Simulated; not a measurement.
**Work function of Zn(0001): what the settings cost and change**

How thick a slab and how much vacuum does the work function of Zn(0001) need?

Method: plane-wave DFT, PBE, built-in PAW.

This is a report of a sequence of runs, with most program output left out.

**1. The structure**

The cell holds 1 atom: 1 Zn. Its edges and angles: a = 2.660 Å, b = 2.660 Å, c = 18.000 Å, α = 90.0°, β = 90.0°, γ = 60.0°. Vacuum lies along c.

**2. Slab, setting 1 layer**

A work function rests on the faint tail of the density, so the SCF threshold is tight. The slab grows from one layer, at fixed mesh and 18 Å of vacuum; then the vacuum is varied on one slab.

The input, input.yaml:

```yaml
crystal:
  lattice:
    - [2.66, 0.0, 0.0]
    - [1.33, 2.3036275741, 0.0]
    - [0.0, 0.0, 18.0]
  atoms:
    - { symbol: Zn, position: [0.6666666667, 0.6666666667, 0.5] }
kpoints:
  mp_grid: { grid: [18, 18, 1] }
hamiltonian:
  xc: pbe
scf:
  occupations: { method: fermi_dirac, width: 0.1 }
  convergence: { dr2_threshold: 1.0e-09 }
efield:
  axis: 3
  dipole_correction: true
  ramp_position: 0.97
  ramp_width: 0.06
output:
  write_potential: true
  write_density: true
  volumetric_format: npy
  elf: true
```

The run is started by

```console
dft run input.yaml --threads 4 --pin off --max-ram 6144MiB --backend cpu --events-out ev --progress --plain --runs-dir out
```

The job ended after 5.1 s (4 threads of Arm Neoverse N1, shared host; peak memory 0.39 GiB; 12 s of CPU time).

Numbers from this step:

| Property | Result |
| --- | --- |
| energy at zero smearing | -3318.6799 eV |
| work function, upper face | 4.017 eV |

Running mean over 2.468 Å of the planar mean; the ramp of the sawtooth is left out. Table of electron's electrostatic potential energy less the Fermi level by z:

| z (Å) | electron's electrostatic potential energy less the Fermi level (eV) |
| --- | --- |
| 2.88 | 4.02 |
| 3.17 | 4.02 |
| 3.60 | 4.02 |
| 3.89 | 4.02 |
| 4.18 | 4.01 |
| 4.46 | 4.01 |
| 4.90 | 4.01 |
| 5.18 | 4.00 |
| 5.47 | 3.99 |
| 5.90 | 3.94 |
| 6.19 | 3.87 |
| 6.48 | 3.72 |
| 6.91 | 3.20 |
| 7.20 | 2.26 |
| 7.49 | 0.655 |
| 7.78 | -1.38 |
| 8.21 | -4.24 |
| 8.50 | -5.43 |
| 8.78 | -5.92 |
| 9.22 | -5.92 |
| 9.50 | -5.43 |
| 9.79 | -4.24 |
| 10.22 | -1.38 |
| 10.51 | 0.655 |
| 10.80 | 2.26 |
| 11.09 | 3.20 |
| 11.52 | 3.72 |
| 11.81 | 3.87 |
| 12.10 | 3.94 |
| 12.53 | 3.99 |
| 12.82 | 4.00 |
| 13.10 | 4.01 |
| 13.54 | 4.01 |
| 13.82 | 4.01 |
| 14.11 | 4.02 |
| 14.40 | 4.02 |
| 14.83 | 4.02 |
| 15.12 | 4.02 |

Valence density in the ca plane at fractional y = 0.667, with atoms of Zn within 0.2 Å of it. It is the smooth field of the valence electrons, not physical close to the nuclei.

Ten steps, logarithmic in the rise over the least value, from '0' (0 e/Å³) to '9' (29 e/Å³), each cell a mean:
```
00000000000000000000134210000000000000000000
00000000000000000000378510000000000000000000
00000000000000000001389510000000000000000000
00000000000000000000267410000000000000000000
00000000000000000000123200000000000000000000
00000000000000000000011100000000000000000000
00000000000000000000011100000000000000000000
00000000000000000000111100000000000000000000
```
Columns run along c (18.0 Å), rows up along a (2.7 Å). Atoms in or near the plane, at fractional coordinates: Zn at (0.50, 0.67).

Electrostatic potential energy in the ca plane at fractional y = 0.667, with atoms of Zn within 0.2 Å of it. With pseudopotentials it is smooth inside the atoms' cores, unlike the true potential.

Ten even steps from '0' (-31 eV) to '9' (2 eV), each cell a mean:
```
99999999999999999998510379999999999999999999
99999999999999999998200058999999999999999999
99999999999999999997100058999999999999999999
99999999999999999998200069999999999999999999
99999999999999999998621489999999999999999999
99999999999999999999877899999999999999999999
99999999999999999999988899999999999999999999
99999999999999999999866799999999999999999999
```
Columns run along c (18.0 Å; values clipped at the 3rd and 97th percentile), rows up along a (2.7 Å). Atoms in or near the plane, at fractional coordinates: Zn at (0.50, 0.67).

ELF in the ca plane at fractional y = 0.667, with atoms of Zn within 0.2 Å of it. It is the smooth field of the valence electrons, not physical close to the nuclei.

Values, 5 rows by 16 columns, each cell a mean:
```
0.00 0.00 0.00 0.00 0.00 0.02 0.12 0.16 0.13 0.15 0.03 0.00 0.00 0.00 0.00 0.00
0.00 0.00 0.00 0.00 0.00 0.02 0.12 0.11 0.08 0.14 0.03 0.00 0.00 0.00 0.00 0.00
0.00 0.00 0.00 0.00 0.00 0.02 0.12 0.16 0.14 0.15 0.03 0.00 0.00 0.00 0.00 0.00
0.00 0.00 0.00 0.00 0.00 0.02 0.14 0.29 0.29 0.18 0.03 0.01 0.00 0.00 0.00 0.00
0.00 0.00 0.00 0.00 0.00 0.02 0.14 0.29 0.29 0.18 0.03 0.01 0.00 0.00 0.00 0.00
```
Columns run along c (18.0 Å), rows up along a (2.7 Å). Atoms in or near the plane, at fractional coordinates: Zn at (0.50, 0.67).

The work function is 4.017 eV.

**3. Run, 2 atoms**

System of this step: Zn(0001). The cell holds 2 atoms: 2 Zn. Its edges and angles: a = 2.660 Å, b = 2.660 Å, c = 20.468 Å, α = 90.0°, β = 90.0°, γ = 60.0°. Vacuum lies along c.

input.yaml, the sections that differ from step 2:

```yaml
crystal:
  lattice:
    - [2.66, 0.0, 0.0]
    - [1.33, 2.3036275741, 0.0]
    - [0.0, 0.0, 20.46848]
  atoms:
    - { symbol: Zn, position: [0.6666666667, 0.6666666667, 0.4397004565] }
    - { symbol: Zn, position: [0.0, 0.0, 0.5602995435] }
output:
  write_potential: true
  write_density: true
  volumetric_format: npy
# kpoints, hamiltonian, scf, efield: as in step 2
```

Run time: 8.3 s. Hardware: 4 threads; peak memory 0.38 GiB; 19 s of CPU time.

The work function is 4.345 eV, +0.328 eV from the run “1 layer”, at 1.6 times its CPU time.

**4. Run, 3 atoms**

System of this step: Zn(0001). The cell holds 3 atoms: 3 Zn. Cell: a = 2.660 Å, b = 2.660 Å, c = 22.937 Å, α = 90.0°, β = 90.0°, γ = 60.0°. Vacuum lies along c.

input.yaml, the sections that differ from step 3:

```yaml
crystal:
  lattice:
    - [2.66, 0.0, 0.0]
    - [1.33, 2.3036275741, 0.0]
    - [0.0, 0.0, 22.93696]
  atoms:
    - { symbol: Zn, position: [0.0, 0.0, 0.3923798097] }
    - { symbol: Zn, position: [0.6666666667, 0.6666666667, 0.5] }
    - { symbol: Zn, position: [0.0, 0.0, 0.6076201903] }
# kpoints, hamiltonian, scf, efield, output: as in step 3
```

Run time: 12 s. Hardware: 4 threads; peak memory 0.43 GiB.

The work function is 4.187 eV, -0.158 eV from the run “2 layers”, at 1.7 times its CPU time.

**5. Slab, 4 atoms**

System of this step: Zn(0001). The cell holds 4 atoms: 4 Zn. Its edges and angles: a = 2.660 Å, b = 2.660 Å, c = 25.405 Å, α = 90.0°, β = 90.0°, γ = 60.0°. Vacuum lies along c.

input.yaml, the sections that differ from step 4:

```yaml
crystal:
  lattice:
    - [2.66, 0.0, 0.0]
    - [1.33, 2.3036275741, 0.0]
    - [0.0, 0.0, 25.40544]
  atoms:
    - { symbol: Zn, position: [0.6666666667, 0.6666666667, 0.3542548368] }
    - { symbol: Zn, position: [0.0, 0.0, 0.4514182789] }
    - { symbol: Zn, position: [0.6666666667, 0.6666666667, 0.5485817211] }
    - { symbol: Zn, position: [0.0, 0.0, 0.6457451632] }
# kpoints, hamiltonian, scf, efield, output: as in step 4
```

Elapsed: 18 s, on 4 threads; peak memory 0.49 GiB.

The work function is 4.101 eV, -0.086 eV from the run “3 layers”, at 1.5 times its CPU time.

**6. Slab, 5 atoms**

System of this step: Zn(0001). The cell holds 5 atoms: 5 Zn. Cell: a = 2.660 Å, b = 2.660 Å, c = 27.874 Å, α = 90.0°, β = 90.0°, γ = 60.0°. Vacuum lies along c.

input.yaml, the sections that differ from step 5:

```yaml
crystal:
  lattice:
    - [2.66, 0.0, 0.0]
    - [1.33, 2.3036275741, 0.0]
    - [0.0, 0.0, 27.87392]
  atoms:
    - { symbol: Zn, position: [0.0, 0.0, 0.322882465] }
    - { symbol: Zn, position: [0.6666666667, 0.6666666667, 0.4114412325] }
    - { symbol: Zn, position: [0.0, 0.0, 0.5] }
    - { symbol: Zn, position: [0.6666666667, 0.6666666667, 0.5885587675] }
    - { symbol: Zn, position: [0.0, 0.0, 0.677117535] }
# kpoints, hamiltonian, scf, efield, output: as in step 5
```

Elapsed: 26 s, on 4 threads; peak memory 0.56 GiB.

The work function is 3.971 eV, -0.130 eV from the run “4 layers”, at 1.4 times its CPU time.

**7. Run, 6 atoms**

System of this step: Zn(0001). The cell holds 6 atoms: 6 Zn. Its edges and angles: a = 2.660 Å, b = 2.660 Å, c = 30.342 Å, α = 90.0°, β = 90.0°, γ = 60.0°. Vacuum lies along c.

input.yaml, the sections that differ from step 6:

```yaml
crystal:
  lattice:
    - [2.66, 0.0, 0.0]
    - [1.33, 2.3036275741, 0.0]
    - [0.0, 0.0, 30.3424]
  atoms:
    - { symbol: Zn, position: [0.6666666667, 0.6666666667, 0.2966146383] }
    - { symbol: Zn, position: [0.0, 0.0, 0.377968783] }
    - { symbol: Zn, position: [0.6666666667, 0.6666666667, 0.4593229277] }
    - { symbol: Zn, position: [0.0, 0.0, 0.5406770723] }
    - { symbol: Zn, position: [0.6666666667, 0.6666666667, 0.622031217] }
    - { symbol: Zn, position: [0.0, 0.0, 0.7033853617] }
# kpoints, hamiltonian, scf, efield, output: as in step 6
```

Wall time 29 s (4 threads); peak memory 0.65 GiB.

The work function is 4.104 eV, +0.133 eV from the run “5 layers”, at 1.2 times its CPU time.

**8. Slab, 8 atoms**

System of this step: Zn(0001). The cell holds 8 atoms: 8 Zn. Its edges and angles: a = 2.660 Å, b = 2.660 Å, c = 35.279 Å, α = 90.0°, β = 90.0°, γ = 60.0°. Vacuum lies along c.

input.yaml, the sections that differ from step 7:

```yaml
crystal:
  lattice:
    - [2.66, 0.0, 0.0]
    - [1.33, 2.3036275741, 0.0]
    - [0.0, 0.0, 35.27936]
  atoms:
    - { symbol: Zn, position: [0.6666666667, 0.6666666667, 0.2551066686] }
    - { symbol: Zn, position: [0.0, 0.0, 0.3250761919] }
    - { symbol: Zn, position: [0.6666666667, 0.6666666667, 0.3950457151] }
    - { symbol: Zn, position: [0.0, 0.0, 0.4650152384] }
    - { symbol: Zn, position: [0.6666666667, 0.6666666667, 0.5349847616] }
    - { symbol: Zn, position: [0.0, 0.0, 0.6049542849] }
    - { symbol: Zn, position: [0.6666666667, 0.6666666667, 0.6749238081] }
    - { symbol: Zn, position: [0.0, 0.0, 0.7448933314] }
# kpoints, hamiltonian, scf, efield, output: as in step 7
```

The job ended after 48 s (4 threads; peak memory 0.88 GiB).

The work function is 4.110 eV, +0.006 eV from the run “6 layers”, at 1.6 times its CPU time.

**9. Run, 10 atoms**

System of this step: Zn(0001). The cell holds 10 atoms: 10 Zn. Its edges and angles: a = 2.660 Å, b = 2.660 Å, c = 40.216 Å, α = 90.0°, β = 90.0°, γ = 60.0°. Vacuum lies along c.

input.yaml, the sections that differ from step 8:

```yaml
crystal:
  lattice:
    - [2.66, 0.0, 0.0]
    - [1.33, 2.3036275741, 0.0]
    - [0.0, 0.0, 40.21632]
  atoms:
    - { symbol: Zn, position: [0.6666666667, 0.6666666667, 0.2237897451] }
    - { symbol: Zn, position: [0.0, 0.0, 0.2851698017] }
    - { symbol: Zn, position: [0.6666666667, 0.6666666667, 0.3465498584] }
    - { symbol: Zn, position: [0.0, 0.0, 0.407929915] }
    - { symbol: Zn, position: [0.6666666667, 0.6666666667, 0.4693099717] }
    - { symbol: Zn, position: [0.0, 0.0, 0.5306900283] }
    - { symbol: Zn, position: [0.6666666667, 0.6666666667, 0.592070085] }
    - { symbol: Zn, position: [0.0, 0.0, 0.6534501416] }
    - { symbol: Zn, position: [0.6666666667, 0.6666666667, 0.7148301983] }
    - { symbol: Zn, position: [0.0, 0.0, 0.7762102549] }
# kpoints, hamiltonian, scf, efield, output: as in step 8
```

It took 75 s on 4 threads; peak memory 1.1 GiB; 3.8 min of CPU time.

The work function is 4.083 eV, -0.027 eV from the run “8 layers”, at 1.6 times its CPU time.

**10. Run, 13 atoms**

System of this step: Zn(0001). The cell holds 13 atoms: 13 Zn. Its edges and angles: a = 2.660 Å, b = 2.660 Å, c = 47.622 Å, α = 90.0°, β = 90.0°, γ = 60.0°. Vacuum lies along c.

input.yaml, the sections that differ from step 9:

```yaml
crystal:
  lattice:
    - [2.66, 0.0, 0.0]
    - [1.33, 2.3036275741, 0.0]
    - [0.0, 0.0, 47.62176]
  atoms:
    - { symbol: Zn, position: [0.0, 0.0, 0.1889892352] }
    - { symbol: Zn, position: [0.6666666667, 0.6666666667, 0.2408243626] }
    - { symbol: Zn, position: [0.0, 0.0, 0.2926594901] }
    - { symbol: Zn, position: [0.6666666667, 0.6666666667, 0.3444946176] }
    - { symbol: Zn, position: [0.0, 0.0, 0.3963297451] }
    - { symbol: Zn, position: [0.6666666667, 0.6666666667, 0.4481648725] }
    - { symbol: Zn, position: [0.0, 0.0, 0.5] }
    - { symbol: Zn, position: [0.6666666667, 0.6666666667, 0.5518351275] }
    - { symbol: Zn, position: [0.0, 0.0, 0.6036702549] }
    - { symbol: Zn, position: [0.6666666667, 0.6666666667, 0.6555053824] }
    - { symbol: Zn, position: [0.0, 0.0, 0.7073405099] }
    - { symbol: Zn, position: [0.6666666667, 0.6666666667, 0.7591756374] }
    - { symbol: Zn, position: [0.0, 0.0, 0.8110107648] }
# kpoints, hamiltonian, scf, efield, output: as in step 9
```

It took 1.9 min on 4 threads; peak memory 1.6 GiB.

The work function is 4.086 eV, +0.003 eV from the run “10 layers”, at 1.7 times its CPU time.

**11. Run, 7 atoms**

System of this step: Zn(0001). The cell holds 7 atoms: 7 Zn. Its edges and angles: a = 2.660 Å, b = 2.660 Å, c = 24.811 Å, α = 90.0°, β = 90.0°, γ = 60.0°. Vacuum lies along c.

input.yaml, the sections that differ from step 10:

```yaml
crystal:
  lattice:
    - [2.66, 0.0, 0.0]
    - [1.33, 2.3036275741, 0.0]
    - [0.0, 0.0, 24.81088]
  atoms:
    - { symbol: Zn, position: [0.0, 0.0, 0.2015244925] }
    - { symbol: Zn, position: [0.6666666667, 0.6666666667, 0.3010163283] }
    - { symbol: Zn, position: [0.0, 0.0, 0.4005081642] }
    - { symbol: Zn, position: [0.6666666667, 0.6666666667, 0.5] }
    - { symbol: Zn, position: [0.0, 0.0, 0.5994918358] }
    - { symbol: Zn, position: [0.6666666667, 0.6666666667, 0.6989836717] }
    - { symbol: Zn, position: [0.0, 0.0, 0.7984755075] }
# kpoints, hamiltonian, scf, efield, output: as in step 10
```

It took 30 s on 4 threads; peak memory 0.61 GiB.

The work function is 4.138 eV. The program marks this work function as in doubt.

**12. Run, 7 atoms (run 2)**

The cell differs from the one that the last finished run ended in (c 24.811 → 28.811 Å).

input.yaml, the sections that differ from step 11:

```yaml
crystal:
  lattice:
    - [2.66, 0.0, 0.0]
    - [1.33, 2.3036275741, 0.0]
    - [0.0, 0.0, 28.81088]
  atoms:
    - { symbol: Zn, position: [0.0, 0.0, 0.2429637692] }
    - { symbol: Zn, position: [0.6666666667, 0.6666666667, 0.3286425128] }
    - { symbol: Zn, position: [0.0, 0.0, 0.4143212564] }
    - { symbol: Zn, position: [0.6666666667, 0.6666666667, 0.5] }
    - { symbol: Zn, position: [0.0, 0.0, 0.5856787436] }
    - { symbol: Zn, position: [0.6666666667, 0.6666666667, 0.6713574872] }
    - { symbol: Zn, position: [0.0, 0.0, 0.7570362308] }
# kpoints, hamiltonian, scf, efield, output: as in step 11
```

Wall time 37 s (4 threads); peak memory 0.67 GiB.

The work function is 4.141 eV, +0.003 eV from the run “7 layers, 10 Å of vacuum”, at 1.2 times its CPU time.

**13. Run, 7 atoms (run 3)**

The cell differs from the one that the last finished run ended in (c 28.811 → 40.811 Å).

input.yaml, the sections that differ from step 12:

```yaml
crystal:
  lattice:
    - [2.66, 0.0, 0.0]
    - [1.33, 2.3036275741, 0.0]
    - [0.0, 0.0, 40.81088]
  atoms:
    - { symbol: Zn, position: [0.0, 0.0, 0.3185425063] }
    - { symbol: Zn, position: [0.6666666667, 0.6666666667, 0.3790283375] }
    - { symbol: Zn, position: [0.0, 0.0, 0.4395141688] }
    - { symbol: Zn, position: [0.6666666667, 0.6666666667, 0.5] }
    - { symbol: Zn, position: [0.0, 0.0, 0.5604858312] }
    - { symbol: Zn, position: [0.6666666667, 0.6666666667, 0.6209716625] }
    - { symbol: Zn, position: [0.0, 0.0, 0.6814574937] }
# kpoints, hamiltonian, scf, efield, output: as in step 12
```

It took 44 s on 4 threads; peak memory 0.83 GiB.

The work function is 4.140 eV, -0.000 eV from the run “7 layers, 14 Å of vacuum”, at 1.3 times its CPU time.

**14. Comparing the runs**

Times are for 4 threads of Arm Neoverse N1, shared host. Results by setting:

| no. | setting | work function, upper face (eV) | time | memory (GiB) |
| --- | --- | --- | --- | --- |
| 1 | 1 layer | 4.017 | 5.1 s | 0.39 |
| 2 | 2 layers | 4.345 | 8.3 s | 0.38 |
| 3 | 3 layers | 4.187 | 12 s | 0.43 |
| 4 | 4 layers | 4.101 | 18 s | 0.49 |
| 5 | 5 layers | 3.971 | 26 s | 0.56 |
| 6 | 6 layers | 4.104 | 29 s | 0.65 |
| 7 | 8 layers | 4.110 | 48 s | 0.88 |
| 8 | 10 layers | 4.083 | 75 s | 1.1 |
| 9 | 13 layers | 4.086 | 1.9 min | 1.6 |
| 10 | 7 layers, 10 Å of vacuum | 4.138 | 30 s | 0.61 |
| 11 | 7 layers, 14 Å of vacuum | 4.141 | 37 s | 0.67 |
| 12 | 7 layers, 26 Å of vacuum | 4.140 | 44 s | 0.83 |

**15. The same run with other settings**

System of this step: Zn(0001) monolayer. The cell holds 1 atom: 1 Zn. Its edges and angles: a = 2.660 Å, b = 2.660 Å, c = 18.000 Å, α = 90.0°, β = 90.0°, γ = 60.0°. Vacuum lies along c.

An input spoilt on purpose, to show how the run answers: it repeats the earlier run “1 layer” with efield.amplitude to 0 and efield.dipole_correction from true to false, and scf.max_iter set to 100; its output block differs too.

input.yaml, the sections that differ from step 13:

```yaml
crystal:
  lattice:
    - [2.66, 0.0, 0.0]
    - [1.33, 2.3036275741, 0.0]
    - [0.0, 0.0, 18.0]
  atoms:
    - { symbol: Zn, position: [0.6666666667, 0.6666666667, 0.5] }
scf:
  occupations: { method: fermi_dirac, width: 0.1 }
  convergence: { dr2_threshold: 1.0e-09 }
  max_iter: 100
efield:
  axis: 3
  dipole_correction: false
  ramp_position: 0.97
  ramp_width: 0.06
  amplitude: 0
# kpoints, hamiltonian, output: as in step 13
```

Elapsed: 0.05 s, on 4 threads; peak memory 0.06 GiB.

The program refused the input before any cycle.

The program's message: “Error: invalid value for `efield.amplitude`: is zero with dipole_correction: false — the section would apply nothing; set a non-zero amplitude, enable dipole_correction, or remove the block”

The fault put into the input: a field block that applies nothing.

**16. What came out**

* work function, 2 layers: 4.345 eV
* work function, 5 layers: 3.971 eV
* work function, 6 layers: 4.104 eV
* work function, 13 layers: 4.086 eV

**Reading.** The thickest slab gives 4.09 eV, and the settings tried spread the value from 3.97 to 4.34 eV. At 18 Å of vacuum, the slabs from 6 layers on stay within 0.03 eV of the thickest. Going from 10 to 26 Å of vacuum moves it by 0.003 eV. The program marks the value as in doubt in “7 layers, 10 Å of vacuum”. The ladder's slabs use the tabulated experimental lattice constant (two decimals; a low-temperature value for the alkali metals). In 1 run of the series (7 layers, 10 Å of vacuum) the program warns that electrons reach the sawtooth's ramp, which makes dipole and work function less sure.

[Logs are printed without paths, hosts, clocks, repeated set-up lines and the standing remarks that a program may print on its own settings, such as how far it seeks lower states.]

[Hosts, paths, dates, database ids (printed as entryN), source tags and the programs' standing remarks are cut or masked in the printed files.]

[Maps of the electrostatic potential energy from the program leave out the sawtooth potential of an applied field or a dipole correction, so their vacuum need not be flat; planar profiles and work functions include it.]
